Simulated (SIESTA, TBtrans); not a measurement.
# benzoquinonedithiolate between adatoms on two Au(111) faces, 3 x 3 cell: electron transport, part 2 of 2

Which level of theory is enough for the transmission of benzoquinonedithiolate between adatoms on two Au(111) faces, 3 x 3 cell? The current runs along the third cell vector; the first and last atoms are layers of the leads.

SIESTA 5.4.2 and TBtrans 5.4.2; PBE, numerical atomic orbitals (DZP), PseudoDojo norm-conserving files converted to PSML; other levels are named step by step (the session's first sound run).

So far, conductance (G₀): step 4 (transmission at zero bias, case PBE, DZP) 0.263. Also open channels of the lead: step 4 7.68.

## (5) Self-consistent junction, 0 V, case basis SZP

This step: PBE, numerical atomic orbitals (SZP), PseudoDojo norm-conserving files converted to PSML; periodic run of the junction (SIESTA 5.4.2).

Changed here: basis SZP. A smaller basis is cheaper as a rule and a larger one more complete; the conductance shows what that is worth. The electrode was run again at this level first.

Input file DEV.fdf:

```
SystemLabel DEV
NumberOfAtoms 86
NumberOfSpecies 5
%block ChemicalSpeciesLabel
  1 79 Au
  2 16 S
  3 1 H
  4 6 C
  5 8 O
%endblock ChemicalSpeciesLabel
LatticeConstant 1.0 Ang
%block LatticeVectors
  8.845906 0.000000 0.000000
  4.422953 7.660779 0.000000
  0.000000 0.000000 31.277633
%endblock LatticeVectors
AtomicCoordinatesFormat Ang
%block AtomicCoordinatesAndAtomicSpecies
  0.000000 0.000000 1.203775 1
  1.474318 2.553593 1.203775 1
  2.948635 5.107186 1.203775 1
  2.948635 0.000000 1.203775 1
  4.422953 2.553593 1.203775 1
  5.897271 5.107186 1.203775 1
  5.897271 0.000000 1.203775 1
  7.371588 2.553593 1.203775 1
  8.845906 5.107186 1.203775 1
  1.474318 0.851198 3.611326 1
  2.948635 3.404791 3.611326 1
  4.422953 5.958384 3.611326 1
  4.422953 0.851198 3.611326 1
  5.897271 3.404791 3.611326 1
  7.371588 5.958384 3.611326 1
  7.371588 0.851198 3.611326 1
  8.845906 3.404791 3.611326 1
  10.320223 5.958384 3.611326 1
  2.948635 1.702395 6.018877 1
  4.422953 4.255988 6.018877 1
  5.897271 6.809581 6.018877 1
  5.897271 1.702395 6.018877 1
  7.371588 4.255988 6.018877 1
  8.845906 6.809581 6.018877 1
  8.845906 1.702395 6.018877 1
  10.320223 4.255988 6.018877 1
  11.794541 6.809581 6.018877 1
  4.422953 2.553593 8.185672 1
  3.465554 2.000813 10.259381 2
  5.808686 3.353661 11.301029 3
  4.029203 2.326245 11.865215 4
  5.169178 2.984430 12.094956 4
  2.136457 1.233438 12.863117 5
  3.190951 1.842267 13.001022 4
  5.654963 3.264908 13.461509 4
  6.709457 3.873737 13.599415 5
  3.676736 2.122745 14.367576 4
  4.816710 2.780931 14.597316 4
  3.037228 1.753516 15.161502 3
  5.380356 3.106367 16.203152 2
  4.422953 2.553593 18.276860 1
  1.474318 0.851198 20.443655 1
  2.948635 3.404791 20.443655 1
  4.422953 5.958384 20.443655 1
  4.422953 0.851198 20.443655 1
  5.897271 3.404791 20.443655 1
  7.371588 5.958384 20.443655 1
  7.371588 0.851198 20.443655 1
  8.845906 3.404791 20.443655 1
  10.320223 5.958384 20.443655 1
  2.948635 1.702395 22.851206 1
  4.422953 4.255988 22.851206 1
  5.897271 6.809581 22.851206 1
  5.897271 1.702395 22.851206 1
  7.371588 4.255988 22.851206 1
  8.845906 6.809581 22.851206 1
  8.845906 1.702395 22.851206 1
  10.320223 4.255988 22.851206 1
  11.794541 6.809581 22.851206 1
  0.000000 0.000000 25.258757 1
  1.474318 2.553593 25.258757 1
  2.948635 5.107186 25.258757 1
  2.948635 0.000000 25.258757 1
  4.422953 2.553593 25.258757 1
  5.897271 5.107186 25.258757 1
  5.897271 0.000000 25.258757 1
  7.371588 2.553593 25.258757 1
  8.845906 5.107186 25.258757 1
  1.474318 0.851198 27.666307 1
  2.948635 3.404791 27.666307 1
  4.422953 5.958384 27.666307 1
  4.422953 0.851198 27.666307 1
  5.897271 3.404791 27.666307 1
  7.371588 5.958384 27.666307 1
  7.371588 0.851198 27.666307 1
  8.845906 3.404791 27.666307 1
  10.320223 5.958384 27.666307 1
  2.948635 1.702395 30.073858 1
  4.422953 4.255988 30.073858 1
  5.897271 6.809581 30.073858 1
  5.897271 1.702395 30.073858 1
  7.371588 4.255988 30.073858 1
  8.845906 6.809581 30.073858 1
  8.845906 1.702395 30.073858 1
  10.320223 4.255988 30.073858 1
  11.794541 6.809581 30.073858 1
%endblock AtomicCoordinatesAndAtomicSpecies
XC.Functional GGA
XC.Authors PBE
PAO.BasisSize SZP
PAO.EnergyShift 0.01 Ry
PAO.SplitNorm 0.15
Mesh.Cutoff 300 Ry
ElectronicTemperature 300 K
Spin non-polarized
MaxSCFIterations 200
SCF.MustConverge true
SCF.DM.Tolerance 0.0001
SCF.H.Tolerance 0.001 eV
SCF.Mixer.Method Pulay
SCF.Mixer.Weight 0.05
SCF.Mixer.History 10
WriteMullikenPop 1
%block kgrid.MonkhorstPack
  4 0 0 0.0
  0 4 0 0.0
  0 0 2 0.0
%endblock kgrid.MonkhorstPack
%block TS.Elecs
  Left
  Right
%endblock TS.Elecs
%block TS.Elec.Left
  HS ELEC.TSHS
  chemical-potential Left
  semi-inf-direction -A3
  electrode-position 1
  bulk false
  Eta 0.0001 eV
  Out-of-core true
  tbt.Out-of-core false
%endblock TS.Elec.Left
%block TS.Elec.Right
  HS ELEC.TSHS
  chemical-potential Right
  semi-inf-direction +A3
  electrode-position end -1
  bulk false
  Eta 0.0001 eV
  Out-of-core true
  tbt.Out-of-core false
%endblock TS.Elec.Right
%block TS.ChemPots
  Left
  Right
%endblock TS.ChemPots
%block TS.ChemPot.Left
  mu V/2
  contour.eq
    begin
      C-Left
      T-Left
    end
%endblock TS.ChemPot.Left
%block TS.Contour.C-Left
  part circle
  from -130.0 eV + V/2 to -10 kT + V/2
  points 40
  method g-legendre
%endblock TS.Contour.C-Left
%block TS.Contour.T-Left
  part tail
  from prev to inf
  points 10
  method g-fermi
%endblock TS.Contour.T-Left
%block TS.ChemPot.Right
  mu -V/2
  contour.eq
    begin
      C-Right
      T-Right
    end
%endblock TS.ChemPot.Right
%block TS.Contour.C-Right
  part circle
  from -130.0 eV - V/2 to -10 kT - V/2
  points 40
  method g-legendre
%endblock TS.Contour.C-Right
%block TS.Contour.T-Right
  part tail
  from prev to inf
  points 10
  method g-fermi
%endblock TS.Contour.T-Right
TS.Elecs.Neglect.Principal true
TS.Contours.Eq.Pole 2.5 eV
%block TS.Contours.nEq
  neq
%endblock TS.Contours.nEq
%block TS.Contour.nEq.neq
  part line
  from -|V|/2 - 5 kT to |V|/2 + 5 kT
  delta 0.02 eV
  method mid-rule
%endblock TS.Contour.nEq.neq
SaveElectrostaticPotential true
DM.UseSaveDM true
SolutionMethod diagon
TS.HS.Save true
```

Run with:

```
$ OMP_NUM_THREADS=1 mpirun -n 4 siesta DEV.fdf > szp.scf0.out
```

The job ended after 16 min (4 MPI ranks of Arm Neoverse V1, shared host; peak memory 1.5 GiB).

Numbers from this step:

- free energy: -300779.4908 eV
- Fermi energy: -2.959 eV
- orbitals: 1060

The largest force on an atom between the electrode layers is 3.9 eV/Å, so this geometry lies far from its minimum at this level.

## (6) Transmission at zero bias, case basis SZP

This step: PBE, numerical atomic orbitals (SZP), PseudoDojo norm-conserving files converted to PSML; Hamiltonian of the periodic cell between leads' self-energies (TBtrans 5.4.2).

Input file TBT.fdf:

```
TS.Voltage 0 eV
TBT.HS DEV.TSHS
%block TBT.k
  4 0 0 0.0
  0 4 0 0.0
  0 0 1 0.0
%endblock TBT.k
%block TBT.Contour.line
  from -1.02 eV to 1.02 eV
  delta 0.04 eV
  method mid-rule
%endblock TBT.Contour.line
TBT.T.Bulk true
TBT.DOS.Gf true
TBT.T.Eig 3
TBT.Elecs.Eta 0.0001 eV
%include DEV.fdf
```

Run with:

```
$ OMP_NUM_THREADS=1 mpirun -n 4 tbtrans TBT.fdf > szp.tbt0.out
```

Wall time 9.6 min (4 MPI ranks); peak memory 0.4 GiB.

Numbers from this step:

```yaml
transmission_at_the_fermi_level: 0.07443
conductance: 0.1143 G₀
thermopower: 139.2 μV/K
```

One spin. Transmission against energy, zero at the Fermi level:

energy (eV), log10 transmission and a bar from the least value:
```
   -1.000       -0.6 ########################
   -0.960       -0.7 #######################
   -0.880       -1.2 ##################
   -0.840       -1.6 ###############
   -0.800       -1.8 #############
   -0.720       -0.6 #######################
   -0.680       -0.1 ############################
   -0.640        0.0 ############################
   -0.560       -0.2 ##########################
   -0.520       -0.1 ############################
   -0.440        0.2 ##############################
   -0.400       -0.1 ###########################
   -0.360       -0.3 #########################
   -0.280       -0.4 #########################
   -0.240       -0.3 ##########################
   -0.200       -0.2 ###########################
   -0.160        0.0 ############################
   -0.120       -0.1 ###########################
   -0.080       -0.4 #########################
   -0.040       -0.8 ######################
    0.000       -1.1 ###################
    0.040       -1.4 ################
    0.080       -1.6 ##############
    0.120       -1.8 #############
    0.200       -2.1 ##########
    0.240       -2.2 ##########
    0.280       -2.2 ##########
    0.360       -1.9 ############
    0.400       -2.0 ###########
    0.440       -2.5 #######
    0.520       -3.2 #
    0.560       -3.3 
    0.640       -3.3 
    0.680       -3.3 
    0.720       -3.2 #
    0.800       -3.1 ##
    0.840       -3.0 ###
    0.880       -2.9 ####
    0.960       -2.7 ######
    1.000       -2.5 #######
```

The conductance is 0.114 G0, 0.43 times that of the case PBE, DZP. That is a thermal mean; T at the Fermi level itself gives 0.0744 G0. The largest eigenchannels at the Fermi level pass 0.070 and 0.0039 (means over the transverse mesh). The thermopower is positive, since T(E) falls through the Fermi level.

## (7) The ladder of levels

This step: transmission of one junction over levels of basis, functional and code, with cost (SIESTA post-processed).

The levels are set side by side. They share one geometry, unless a row names other leads, so they differ by the settings that each row names.

Times from shared hosts. Ladder, by row:

| level | program | T at E_F, sum over listed spins | conductance (G0) | r.m.s. of T(E) from the first row | core-minutes, all zero-bias steps |
| --- | --- | --- | --- | --- | --- |
| PBE, DZP | TBtrans | 0.1926 | 0.2632 | 0 | 329.3 |
| basis SZP | TBtrans | 0.07443 | 0.1143 | 0.2519 | 108.7 |

1e-10 stands for smaller values and for energies where a level's lead has no channel. The transmission by energy, zero at the Fermi level:

| energy (eV) | PBE, DZP | basis SZP |
| --- | --- | --- |
| -1.000 | 0.0997 | 0.281 |
| -0.920 | 0.0475 | 0.134 |
| -0.880 | 0.0317 | 0.0685 |
| -0.800 | 0.0190 | 0.0153 |
| -0.720 | 0.0340 | 0.244 |
| -0.640 | 0.136 | 0.930 |
| -0.600 | 0.381 | 0.620 |
| -0.560 | 1.26 | 0.578 |
| -0.520 | 1.23 | 0.863 |
| -0.440 | 0.782 | 1.55 |
| -0.360 | 0.459 | 0.450 |
| -0.320 | 0.732 | 0.396 |
| -0.240 | 0.380 | 0.496 |
| -0.160 | 0.680 | 0.980 |
| -0.120 | 0.985 | 0.790 |
| -0.040 | 0.429 | 0.158 |
| 0.000 | 0.193 | 0.0744 |
| 0.040 | 0.0942 | 0.0396 |
| 0.120 | 0.0302 | 0.0144 |
| 0.160 | 0.0190 | 0.00933 |
| 0.240 | 0.00887 | 0.00638 |
| 0.320 | 0.00806 | 0.00938 |
| 0.360 | 0.0121 | 0.0132 |
| 0.440 | 0.00447 | 0.00316 |
| 0.520 | 8.3e-4 | 6.4e-4 |
| 0.600 | 4.6e-4 | 4.9e-4 |
| 0.640 | 3.7e-4 | 4.9e-4 |
| 0.720 | 2.7e-4 | 6.1e-4 |
| 0.800 | 2.9e-4 | 8.7e-4 |
| 0.880 | 4.1e-4 | 0.00135 |
| 0.920 | 5.2e-4 | 0.00172 |
| 1.000 | 8.8e-4 | 0.00291 |

## (8) Summary of results

```
conductance, PBE, DZP  : 0.263 G₀
conductance, basis SZP : 0.114 G₀
```

In words: The conductance is 0.263 G0 by PBE, DZP and spans 0.114 (basis SZP) to 0.263 G0 (PBE, DZP) over the 2 levels of the ladder counted here; side tests aren't counted. So the choice decides the result. Among rungs that give a conductance the cost spans 109 to 329 core-minutes on shared hosts, where costs within about 30 % count as alike and the number of cycles enters too; no other level comes within 10 % of the conductance by PBE, DZP. The geometry stands as built, unrelaxed; at zero bias the first case bears forces up to 2.3 eV/Å on atoms away from the electrode layers. Semilocal functionals misplace molecular levels, as a rule towards the Fermi level. The lower face lies in the electrode layer itself, so the junction's own Hamiltonian is kept there and the leads enter by their self-energies alone. The transverse mesh and the energy step were not refined, so the conductance is not shown to be converged. Spin-orbit coupling is left out. Of the session's 7 records, 1 is not shown: repeated electrode runs and relaxations, cycles of the same form as earlier ones, some side tests of settings, or summaries that rest on unsound runs.

[Logs are printed without paths, hosts, clocks, repeated set-up lines and the standing remarks that a program may print on its own settings, such as how far it seeks lower states.]

[Hosts, paths, dates, database ids (printed as entryN), source tags and the programs' standing remarks are cut or masked in the printed files.]
